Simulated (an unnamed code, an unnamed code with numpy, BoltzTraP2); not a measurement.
# CsCuBr2 (invented, alpha-NaFeO2 type): Seebeck coefficient, 300 K against p-type doping, fitted and tested on a withheld row

System: CsCuBr2 (invented, alpha-NaFeO2 type), 1 Cs, 1 Cu and 2 Br in the cell, space group R-3m. Cell as run: a = 8.070, b = 8.070, c = 8.070 Å, angles 31.0, 31.0, 31.0°, 4 atoms. From the study “Carriers in CsCuBr2 (invented, alpha-NaFeO2 type)”.

Method: DFT PBE, scalar-relativistic, plane waves, PAW (unnamed code). Settings shared by all rows: cutoff 420 eV. Semilocal functionals usually give gaps that are too small, and light masses that are too light along with them. Spin–orbit coupling is left out, which can shift and split bands of the heavier elements. The structure was built on a prototype and is not known to exist; its stability against other structures was not tested.

Boltzmann transport in rigid bands with a constant relaxation time, without phonon drag. Mean of the diagonal.

Computed values, one withheld:

```
p-type doping (cm⁻³)  Seebeck coefficient, 300 K (μV/K)
            1.000e17                              970.3
            1.000e18                              771.9
            3.000e18                              677.3
            1.000e19                              573.7
            3.000e19                                  ?
            1.000e20                              377.4
            3.000e20                              287.1
            1.000e21                              195.0
```

Q: Choose a law, fit it, and give the withheld Seebeck coefficient, 300 K (p-type doping = 3.000e19 cm⁻³).

**Law.** For a non-degenerate semiconductor the Seebeck coefficient moves by (k/e) ln 10 = 198 μV/K for each decade of carriers, a straight line in log10 n. Only rows with |S| over 200 μV/K (a picked bound, near the onset of degeneracy) and past any maximum of |S| are used. In symbols, S = c0 + c1 log10 n, with Seebeck coefficient, 300 K in μV/K.

**Fit.** Least squares on 6 rows: the means are 18.8257 for log10 n and 609.617 for the value; the sums about the means are Sxx = 8.27271 and Sxy = -1627.62. So c1 = Sxy/Sxx = -196.746 and c0 = 609.617 − c1 × 18.8257 = 4313.49.

```csv
p-type doping (cm⁻³),log10 n,computed,fit,computed − fit
1.000e17,17,970.3,968.81,1.49
1.000e18,18,771.9,772.06,-0.16
3.000e18,18.477,677.3,678.21,-0.91
1.000e19,19,573.7,575.32,-1.62
1.000e20,20,377.4,378.57,-1.17
3.000e20,20.477,287.1,284.72,2.38
```

The slope is -197 μV/K a decade, 99 % of the non-degenerate 198.

**Prediction.** At p-type doping = 3.000e19 cm⁻³, log10 n = 19.477, so the law predicts 481.47 μV/K. The computed value is 479.5 μV/K, 1.97 below the prediction (0.4 % of it). The row lies between fitted rows, so this is an interpolation. The miss is 1.4 times the rms residual of the fit, 1.46.

Wall times in the study that this comes from, which may hold more runs than are used here (unnamed code, PBE, CsCuBr2, 4 atoms, cutoff 420 eV), all on 2 threads of Arm Neoverse V1, shared host:

| run | k-mesh | dense mesh | runs | wall time |
| --- | --- | --- | --- | --- |
| SCF | 6×6×6 | – | 1 | 4.2 s |
| cell relaxation | 6×6×6 | – | 1 | 32 s |
| cell relaxation | 9×9×9 | – | 2 | 36 to 50 s each |
| SCF, dense-mesh levels and bands, from a saved state | 9×9×9 | 18×18×18 | 1 | 54 s |
| SCF and states at listed k-points, from a saved state | 9×9×9 | – | 1 | 21 s |

[Launcher and loader lines and one remark on files are left out of these logs.]

[Logs are printed without paths, hosts, clocks, repeated set-up lines and the standing remarks that a program may print on its own settings, such as how far it seeks lower states.]

[Hosts, paths, dates, database ids (printed as entryN), source tags and the programs' standing remarks are cut or masked in the printed files.]
